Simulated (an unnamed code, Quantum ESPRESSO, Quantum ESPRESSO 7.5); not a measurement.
# Screening and band shifts of 1T-CaF2, 2 layers, AA' stacking

Wanted: polarisability and gap of 1T-CaF2, 2 layers, AA' stacking against a perpendicular field.

Main program and level: Quantum ESPRESSO 7.5; plane-wave DFT, LDA, GBRV ultrasoft pseudopotentials (geometry and cross-check by the unnamed code with PAW datasets; geometry under PBE-D3(BJ)).

Report form: the programs' logs are mostly left out.

## Step 1: Set-up

The cell holds 6 atoms: 4 F and 2 Ca. Its edges and angles: a = 3.580 Å, b = 3.580 Å, c = 23.976 Å, α = 90.0°, β = 90.0°, γ = 120.0°. It derives from CaF2. Vacuum lies along c.

This sheet is a model structure: its symmetry is held, and its stability is not tested here.

## Step 2: Geometry from the unnamed code

A relaxation in the unnamed code fixes the structure of this slab for the runs on it.

Input file input.yaml:

```yaml
crystal:
  lattice:
    - [3.58, 0.0, 0.0]
    - [-1.79, 3.1003709455, 0.0]
    - [0.0, 0.0, 23.975890459]
  atoms:
    - { symbol: F, position: [0.6666666667, 0.3333333333, 0.3545228076] }
    - { symbol: Ca, position: [0.0, 0.0, 0.3928518372] }
    - { symbol: F, position: [0.3333333333, 0.6666666667, 0.4311808668] }
    - { symbol: F, position: [0.6666666667, 0.3333333333, 0.5688191332] }
    - { symbol: Ca, position: [0.3333333333, 0.6666666667, 0.6071481628] }
    - { symbol: F, position: [0.0, 0.0, 0.6454771924] }
kpoints:
  mp_grid: { grid: [12, 12, 1] }
hamiltonian:
  xc: pbe
  dispersion: d3bj
scf:
  occupations: { method: fermi_dirac, width: 0.05 }
  convergence: { dr2_threshold: 1.0e-08 }
efield:
  axis: 3
  dipole_correction: true
  ramp_position: 0.97
  ramp_width: 0.04
relax:
  f_tol: 0.01
  cell: { fix: [c, alpha, beta] }
output:
  write_potential: true
  write_density: true
  volumetric_format: npy
```

On the command line:

```
$ dft run input.yaml --threads 4 --pin off --max-ram 8192MiB --backend cpu --events-out ev --progress --plain --runs-dir out
```

Wall time 31 s (4 threads of Arm Neoverse V2, shared host); peak memory 0.57 GiB; 2 min of CPU time.

The steps of the relaxation:

| step | energy less that of the first step (eV) | largest force component (eV/Å) | pressure (GPa) | volume (Å³) |
| --- | --- | --- | --- | --- |
| 1 | 0.0000 | 0.3402 | 0.71 | 266.12 |
| 2 | -0.0594 | 0.0634 | -0.01 | 265.31 |
| 3 | -0.1035 | 0.1076 | -0.18 | 266.81 |
| 4 | -0.1500 | 0.1216 | -0.15 | 267.73 |
| 5 | -0.1812 | 0.0461 | 0.07 | 270.41 |
| 6 | -0.1810 | 0.0782 | 0.14 | 274.39 |
| 7 | -0.1825 | 0.0109 | -0.04 | 274.64 |
| 8 | -0.1829 | 0.0018 | -0.02 | 274.27 |
| 9* | -0.1941 | 0.0017 | 0.07 | 274.27 |
| 10 | -0.1934 | 0.0015 | 0.00 | 275.29 |
| 11* | -0.1946 | 0.0015 | 0.01 | 275.29 |

Relaxation steps marked * repeat the geometry before them on a plane-wave basis chosen anew for their cell, so energy and pressure can jump there.

| cell as run | before | after | change |
| --- | --- | --- | --- |
| a (Å) | 3.580 | 3.641 | +1.7 % |
| b (Å) | 3.580 | 3.641 | +1.7 % |

The atoms that moved most (Å, along periodic axes as changes of fractional coordinates times the final cell, across vacuum about the mean position):

| atom | dx | dy | dz | length |
| --- | --- | --- | --- | --- |
| Ca5 | 0.000 | 0.000 | -0.756 | 0.756 |
| F3 | 0.000 | 0.000 | 0.755 | 0.755 |
| Ca2 | 0.000 | 0.000 | 0.752 | 0.752 |
| F6 | 0.000 | 0.000 | -0.740 | 0.740 |
| F4 | 0.000 | 0.000 | -0.740 | 0.740 |
| F1 | 0.000 | 0.000 | 0.729 | 0.729 |

Final coordinates:

```xyz
6
Lattice="3.6412 0.0000 0.0000 -1.8206 3.1534 0.0000 0.0000 0.0000 23.9759" Properties=species:S:1:pos:R:3
F     1.8206    1.0511    9.2293
Ca    0.0000    0.0000   10.1707
F     0.0000    2.1023   11.0925
F     1.8206    1.0511   12.8982
Ca    0.0000    2.1023   13.8011
F     0.0000    0.0000   14.7359
```

This step gave:

| Property | Result |
| --- | --- |
| free energy | -6879.5227 eV |
| Fermi energy | -1.511 eV |
| gap by band count | 6.728 eV |
| symmetry operations | 6 |
| dipole along the normal | -0.03054 e·Å |
| vacuum level at the upper face over a Fermi level inside the gap | 5.280 eV |
| vacuum level at the lower face over a Fermi level inside the gap | 4.799 eV |

## Step 3: Ground state: no field

The zero-field run is the reference. tefield and dipfield are on already, so that all runs share k-points and boundary.

Level of this step: plane-wave DFT, LDA, GBRV ultrasoft pseudopotentials (Quantum ESPRESSO 7.5).

Input file f0.in:

```
&control
  prefix = 'f0'
  outdir = './out'
  pseudo_dir = './pseudo'
  calculation = 'scf'
  tprnfor = .true.
  tefield = .true.
  dipfield = .true.
/
&system
  ibrav = 0
  nat = 6
  ntyp = 2
  ecutwfc = 40
  ecutrho = 200
  occupations = 'smearing'
  smearing = 'fd'
  degauss = 0.004
  edir = 3
  emaxpos = 0.97
  eopreg = 0.04
  eamp = 0.0
/
&electrons
  conv_thr = 1e-09
  mixing_beta = 0.4
  electron_maxstep = 120
  mixing_mode = 'plain'
/
ATOMIC_SPECIES
  F   18.9984  f_lda_v1.4.uspp.F.UPF
  Ca  40.0780  ca_lda_v1.uspp.F.UPF
CELL_PARAMETERS angstrom
  3.64120795174797 0.00000000000000 -0.00000000000000
  -1.82060397587398 3.15337858667564 -0.00000000000000
  -0.00000000000000 -0.00000000000000 23.97589045900000
ATOMIC_POSITIONS crystal
  F   0.666666666667 0.333333333333 0.384939142650
  Ca  -0.000000000000 -0.000000000000 0.424205067376
  F   0.333333333333 0.666666666667 0.462650780869
  F   0.666666666667 0.333333333333 0.537966941911
  Ca  0.333333333333 0.666666666667 0.575624563741
  F   0.000000000000 0.000000000000 0.614613503453
K_POINTS automatic
  12 12 1 0 0 0
```

On the command line:

```
$ OMP_NUM_THREADS=1 mpirun -n 4 pw.x -nk 4 -in f0.in > f0.out
```

This step gave:

```
free energy                          : -4695.2923 eV
Fermi energy                         : -1.070 eV
dipole along the normal              : -0.03056 e·Å
valence top, on the run's zero       : -5.343 eV
conduction bottom, on the run's zero : 1.256 eV
gap by band count                    : 6.599 eV
```

The run needed 12 iterations to bring the estimated error under 1e-09 Ry; the largest force on any atom, held or free, is 0.46 eV/Å.

## Step 4: Potential by pp.x

plot_num = 11 writes the bare and Hartree potential. It leaves out exchange and correlation, which fade slowly, so it flattens close to the surface.

Input file f0.pot.in:

```
&inputpp
  prefix = 'f0'
  outdir = './out'
  filplot = 'f0.pot.dat'
  plot_num = 11
/
```

On the command line:

```
$ OMP_NUM_THREADS=1 mpirun -n 4 pp.x -in f0.pot.in > f0.pot.out
```

Hardware: 4 MPI ranks.

Read from the output:

| Property | Result |
| --- | --- |
| slope of the potential above | 1.06e-5 eV/Å |
| upper vacuum line continued to the top atoms, over the valence top | 9.113 eV |
| slope of the potential below | -1.05e-5 eV/Å |
| lower vacuum line continued to the bottom atoms, over the valence top | 8.631 eV |
| vacuum level at the upper face over the valence top of the mesh | 9.113 eV |
| vacuum level at the lower face over the valence top of the mesh | 8.631 eV |

The vacuum is flat to 0.1 meV/Å, so its level is well defined. Inside the slab the curve depends on the local part of the pseudopotentials; only the vacuum level has a meaning of its own.

## Step 5: Bands along a path: no field

The density is frozen and the levels are solved along a path.

f0.bands.in is the input of step 3 with these lines changed:

```diff
@@ -1,7 +1,6 @@
 &control
-  prefix = 'f0'
+  prefix = 'f0.bands'
   outdir = './out'
   pseudo_dir = './pseudo'
-  calculation = 'scf'
-  tprnfor = .true.
+  calculation = 'bands'
   tefield = .true.
@@ -22,8 +21,9 @@
   eamp = 0.0
+  nbnd = 30
 /
 &electrons
-  conv_thr = 1e-09
+  conv_thr = 1e-07
   mixing_beta = 0.4
   electron_maxstep = 120
-  mixing_mode = 'plain'
+  mixing_mode = 'local-TF'
 /
@@ -43,3 +43,7 @@
   F   0.000000000000 0.000000000000 0.614613503453
-K_POINTS automatic
-  12 12 1 0 0 0
+K_POINTS crystal_b
+4
+  0.0000000000 0.0000000000 0.0000000000 14
+  0.5000000000 0.0000000000 0.0000000000 14
+  0.3333333333 0.3333333333 0.0000000000 14
+  0.0000000000 0.0000000000 0.0000000000 1
```

On the command line:

```
$ cp -r out/f0.save out/f0.bands.save
$ cp out/f0.xml out/f0.bands.xml
$ OMP_NUM_THREADS=1 mpirun -n 4 pw.x -nk 4 -in f0.bands.in > f0.bands.out
```

This step gave:

```
valence top, on the run's zero : -5.339 eV
gap by band count              : 6.595 eV
```

Band numbers count within the set of bands kept for display. The electronic bands at the labelled points (eV, zero at the highest filled level of the SCF mesh; v1 is the highest filled band, c1 the lowest empty one):

| point | v4 | v3 | v2 | v1 | c1 |
| --- | --- | --- | --- | --- | --- |
| Γ | -0.70 | -0.19 | -0.19 | -0.13 | 6.60 |
| halfway | -0.63 | -0.34 | -0.24 | -0.02 | 7.57 |
| M | -0.67 | -0.63 | -0.14 | -0.05 | 7.90 |
| halfway | -0.65 | -0.44 | -0.16 | -0.09 | 7.99 |
| K | -0.70 | -0.23 | -0.22 | -0.19 | 8.03 |
| halfway | -0.62 | -0.36 | -0.24 | 0.00 | 7.74 |
| Γ | -0.70 | -0.19 | -0.19 | -0.13 | 6.60 |

Along this path the valence top lies between K and Γ and the conduction bottom at Γ.

## Step 6: SCF with pw.x: field 0.1 V/Å

eamp is the field in Hartree atomic units (1 a.u. = 51.42 V/Å). With dipfield on, it is the field in the vacuum beside an isolated sheet. The run starts from the density of the one before.

f1.in is the input of step 3 with these lines changed:

```diff
@@ -1,3 +1,3 @@
 &control
-  prefix = 'f0'
+  prefix = 'f1'
   outdir = './out'
@@ -21,3 +21,3 @@
   eopreg = 0.04
-  eamp = 0.0
+  eamp = 0.00194469
 /
@@ -28,2 +28,3 @@
   mixing_mode = 'plain'
+  startingpot = 'file'
 /
```

On the command line:

```
$ cp -r out/f0.save out/f1.save
$ OMP_NUM_THREADS=1 mpirun -n 4 pw.x -nk 4 -in f1.in > f1.out
```

Hardware: 4 MPI ranks.

Read from the output:

| Quantity | Value |
| --- | --- |
| free energy | -4695.2905 eV |
| Fermi energy | -1.130 eV |
| dipole along the normal | -0.005017 e·Å |
| valence top, on the run's zero | -5.237 eV |
| conduction bottom, on the run's zero | 1.180 eV |
| gap by band count | 6.417 eV |

The dipole goes from -0.0306 to -0.0050 e Å, 0.2555 e Å per V/Å.

## Step 7: Electrostatic potential

Input file f1.pot.in:

```
&inputpp
  prefix = 'f1'
  outdir = './out'
  filplot = 'f1.pot.dat'
  plot_num = 11
/
```

On the command line:

```
$ OMP_NUM_THREADS=1 mpirun -n 4 pp.x -in f1.pot.in > f1.pot.out
```

Read from the output:

| Property | Result |
| --- | --- |
| slope of the potential above | 0.1000 eV/Å |
| upper vacuum line continued to the top atoms, over the valence top | 9.100 eV |
| slope of the potential below | 0.09999 eV/Å |
| lower vacuum line continued to the bottom atoms, over the valence top | 8.470 eV |

The slope in the vacuum is 0.100 eV/Å for an applied 0.10 V/Å, as it should be.

## Step 8: Self-consistent run: field 0.2 V/Å

f2.in is the input of step 6 with these lines changed:

```diff
@@ -1,3 +1,3 @@
 &control
-  prefix = 'f1'
+  prefix = 'f2'
   outdir = './out'
@@ -21,3 +21,3 @@
   eopreg = 0.04
-  eamp = 0.00194469
+  eamp = 0.00388938
 /
```

On the command line:

```
$ cp -r out/f0.save out/f2.save
$ OMP_NUM_THREADS=1 mpirun -n 4 pw.x -nk 4 -in f2.in > f2.out
```

Read from the output:

| Quantity | Value |
| --- | --- |
| free energy | -4695.2913 eV |
| Fermi energy | -1.193 eV |
| dipole along the normal | 0.02057 e·Å |
| valence top, on the run's zero | -5.126 eV |
| conduction bottom, on the run's zero | 1.066 eV |
| gap by band count | 6.192 eV |

The dipole goes from -0.0306 to 0.0206 e Å, 0.2557 e Å per V/Å.

## Step 9: Electrostatic potential

Input file f2.pot.in:

```
&inputpp
  prefix = 'f2'
  outdir = './out'
  filplot = 'f2.pot.dat'
  plot_num = 11
/
```

On the command line:

```
$ OMP_NUM_THREADS=1 mpirun -n 4 pp.x -in f2.pot.in > f2.pot.out
```

Read from the output:

- slope of the potential above: 0.2000 eV/Å
- upper vacuum line continued to the top atoms, over the valence top: 9.082 eV
- slope of the potential below: 0.2000 eV/Å
- lower vacuum line continued to the bottom atoms, over the valence top: 8.305 eV

The slope in the vacuum is 0.200 eV/Å for an applied 0.20 V/Å, as it should be.

## Step 10: Bands along a path: field 0.2 V/Å

f2.bands.in is the input of step 5 with these lines changed:

```diff
@@ -1,3 +1,3 @@
 &control
-  prefix = 'f0.bands'
+  prefix = 'f2.bands'
   outdir = './out'
@@ -20,3 +20,3 @@
   eopreg = 0.04
-  eamp = 0.0
+  eamp = 0.00388938
   nbnd = 30
```

On the command line:

```
$ cp -r out/f2.save out/f2.bands.save
$ cp out/f2.xml out/f2.bands.xml
$ OMP_NUM_THREADS=1 mpirun -n 4 pw.x -nk 4 -in f2.bands.in > f2.bands.out
```

Hardware: 4 MPI ranks.

Read from the output:

| Quantity | Value |
| --- | --- |
| valence top, on the run's zero | -5.122 eV |
| gap by band count | 6.188 eV |

Band numbers count within the set of bands kept for display. The electronic bands at the labelled points (eV, zero at the highest filled level of the SCF mesh; v1 is the highest filled band, c1 the lowest empty one):

| point | v4 | v3 | v2 | v1 | c1 |
| --- | --- | --- | --- | --- | --- |
| Γ | -0.91 | -0.19 | -0.19 | -0.16 | 6.19 |
| halfway | -0.92 | -0.34 | -0.29 | -0.03 | 7.13 |
| M | -0.82 | -0.57 | -0.20 | -0.05 | 7.62 |
| halfway | -0.78 | -0.48 | -0.21 | -0.08 | 7.72 |
| K | -0.92 | -0.28 | -0.25 | -0.15 | 7.76 |
| halfway | -0.89 | -0.37 | -0.31 | 0.00 | 7.33 |
| Γ | -0.91 | -0.19 | -0.19 | -0.16 | 6.19 |

Upper empty bands that drop with the field can be states of the vacuum, held by the sawtooth; they depend on the cell's width.

Along this path the valence top lies between K and Γ and the conduction bottom at Γ.

## Step 11: Self-consistent run: field 0.4 V/Å

f3.in is the input of step 8 with these lines changed:

```diff
@@ -1,3 +1,3 @@
 &control
-  prefix = 'f2'
+  prefix = 'f3'
   outdir = './out'
@@ -21,3 +21,3 @@
   eopreg = 0.04
-  eamp = 0.00388938
+  eamp = 0.00777876
 /
```

On the command line:

```
$ cp -r out/f0.save out/f3.save
$ OMP_NUM_THREADS=1 mpirun -n 4 pw.x -nk 4 -in f3.in > f3.out
```

Hardware: 4 MPI ranks.

Read from the output:

```
free energy                          : -4695.3005 eV
Fermi energy                         : -1.158 eV
dipole along the normal              : 0.07176 e·Å
valence top, on the run's zero       : -4.893 eV
conduction bottom, on the run's zero : 0.5619 eV
gap by band count                    : 5.455 eV
```

The dipole goes from -0.0306 to 0.0718 e Å, 0.2558 e Å per V/Å.

## Step 12: Electrostatic potential

Input file f3.pot.in:

```
&inputpp
  prefix = 'f3'
  outdir = './out'
  filplot = 'f3.pot.dat'
  plot_num = 11
/
```

On the command line:

```
$ OMP_NUM_THREADS=1 mpirun -n 4 pp.x -in f3.pot.in > f3.pot.out
```

Read from the output:

- slope of the potential above: 0.4000 eV/Å
- upper vacuum line continued to the top atoms, over the valence top: 9.036 eV
- slope of the potential below: 0.4000 eV/Å
- lower vacuum line continued to the bottom atoms, over the valence top: 7.965 eV

The slope in the vacuum is 0.400 eV/Å for an applied 0.40 V/Å, as it should be.

Each curve counts from the valence top of its own run.

The runs together. The potential energy by z:

| z (Å) | potential at 0 V/Å (eV) | potential at 0.1 V/Å (eV) | potential at 0.2 V/Å (eV) | potential at 0.4 V/Å (eV) |
| --- | --- | --- | --- | --- |
| 0 | 8.75 | 8.17 | 7.58 | 6.39 |
| 2 | 8.63 | 7.75 | 6.86 | 5.07 |
| 4 | 8.63 | 7.95 | 7.26 | 5.87 |
| 6 | 8.63 | 8.15 | 7.66 | 6.67 |
| 8 | 8.45 | 8.16 | 7.87 | 7.27 |
| 10 | -6.87 | -7.05 | -7.23 | -7.60 |
| 12 | 7.68 | 7.59 | 7.50 | 7.31 |
| 14 | -6.10 | -6.09 | -6.10 | -6.11 |
| 16 | 8.95 | 9.07 | 9.18 | 9.39 |
| 18 | 9.11 | 9.43 | 9.73 | 10.3 |
| 20 | 9.11 | 9.63 | 10.1 | 11.1 |
| 22 | 9.11 | 9.83 | 10.5 | 11.9 |

## Step 13: Bands along a path: field 0.4 V/Å

f3.bands.in is the input of step 10 with these lines changed:

```diff
@@ -1,3 +1,3 @@
 &control
-  prefix = 'f2.bands'
+  prefix = 'f3.bands'
   outdir = './out'
@@ -20,3 +20,3 @@
   eopreg = 0.04
-  eamp = 0.00388938
+  eamp = 0.00777876
   nbnd = 30
```

On the command line:

```
$ cp -r out/f3.save out/f3.bands.save
$ cp out/f3.xml out/f3.bands.xml
$ OMP_NUM_THREADS=1 mpirun -n 4 pw.x -nk 4 -in f3.bands.in > f3.bands.out
```

This step gave:

```
valence top, on the run's zero       : -4.890 eV
conduction bottom, on the run's zero : 0.5620 eV
gap by band count                    : 5.452 eV
```

Band numbers count within the set of bands kept for display. The electronic bands at the labelled points (eV, zero at the highest filled level of the SCF mesh; v1 is the highest filled band, c1 the lowest empty one):

| point | v4 | v3 | v2 | v1 | c1 | c2 | c3 |
| --- | --- | --- | --- | --- | --- | --- | --- |
| Γ | -1.06 | -0.19 | -0.19 | -0.18 | 5.46 | 5.79 | 6.99 |
| halfway | -1.11 | -0.34 | -0.33 | -0.03 | 6.40 | 6.72 | 7.58 |
| M | -0.92 | -0.53 | -0.24 | -0.05 | 7.28 | 7.47 | 8.56 |
| halfway | -0.89 | -0.48 | -0.25 | -0.07 | 7.40 | 7.54 | 8.46 |
| K | -1.04 | -0.34 | -0.27 | -0.13 | 7.43 | 7.81 | 8.05 |
| halfway | -1.10 | -0.38 | -0.35 | -0.01 | 6.69 | 6.96 | 7.61 |
| Γ | -1.06 | -0.19 | -0.19 | -0.18 | 5.46 | 5.79 | 6.99 |

Upper empty bands that drop with the field can be states of the vacuum, held by the sawtooth; they depend on the cell's width.

Along this path the valence top lies between K and Γ and the conduction bottom at Γ.

## Step 14: Valence density

plot_num = 0 writes the valence density.

Input file f0.rho.in:

```
&inputpp
  prefix = 'f0'
  outdir = './out'
  filplot = 'f0.rho.dat'
  plot_num = 0
/
```

On the command line:

```
$ OMP_NUM_THREADS=1 mpirun -n 4 pp.x -in f0.rho.in > f0.rho.out
```

Read from the output:

```
electrons by integration : 48.00 e
```

The valence density, planar mean oscillates, so the rows of the table below give means over windows of 1.89 Å about each position, cut where the curve ends. Its maxima inside the range that stand out by 2 % of the span (Å: e/Å³): 9.2: 0.836, 10.3: 0.747, 11.1: 0.846, 13.0: 0.855, 13.7: 0.755, 14.7: 0.842. Its minima: 9.7: 0.674, 10.7: 0.696, 12.0: 0.0997, 13.3: 0.719, 14.3: 0.683.

Mean over planes. Table of valence density, planar mean by z; means over each step:

| z (Å) | valence density, planar mean (e/Å³) |
| --- | --- |
| 4.73 | 0 |
| 6.62 | 4.0e-4 |
| 8.51 | 0.279 |
| 10.40 | 0.738 |
| 12.29 | 0.416 |
| 14.18 | 0.725 |
| 16.07 | 0.0527 |
| 17.96 | 4.7e-5 |

Valence density in the ca plane at fractional y = 0.000, with atoms of Ca and F within 0.2 Å of it. It is the smooth field of the valence electrons, not physical close to the nuclei.

Ten steps, logarithmic in the rise over the least value, from '0' (0 e/Å³) to '9' (12 e/Å³), each cell a mean:
```
00000000000000000000036776300000024797410000
00000000000000000000024664200000012554200000
00000000000000000000012322100001111222100000
00000000000000000000111111110011121100000000
00000000000000000000111111111112222100000000
00000000000000000000111111111112222100000000
00000000000000000000111111110011111111000000
00000000000000000000013553100000012343100000
00000000000000000000036776200000013686310000
00000000000000000000147777310000025898410000
```
Columns run along c (16.0 Å, from fractional 0.07 to 0.74 of the cell), rows up along a (3.6 Å). Atoms in or near the plane, at fractional coordinates: Ca at (0.42, 0.00), F at (0.61, 0.00).

The density integrates to 48.000 electrons, as the 48 of the input ask.

## Step 15: Valence density

Input file f2.rho.in:

```
&inputpp
  prefix = 'f2'
  outdir = './out'
  filplot = 'f2.rho.dat'
  plot_num = 0
/
```

On the command line:

```
$ OMP_NUM_THREADS=1 mpirun -n 4 pp.x -in f2.rho.in > f2.rho.out
```

[end of part 1 of 2]

[Logs are printed without paths, hosts, clocks, repeated set-up lines and the standing remarks that a program may print on its own settings, such as how far it seeks lower states.]

[Hosts, paths, dates, database ids (printed as entryN), source tags and the programs' standing remarks are cut or masked in the printed files.]

[Maps of the electrostatic potential energy from the unnamed code leave out the sawtooth potential of an applied field or a dipole correction, so their vacuum need not be flat; planar profiles and work functions include it.]
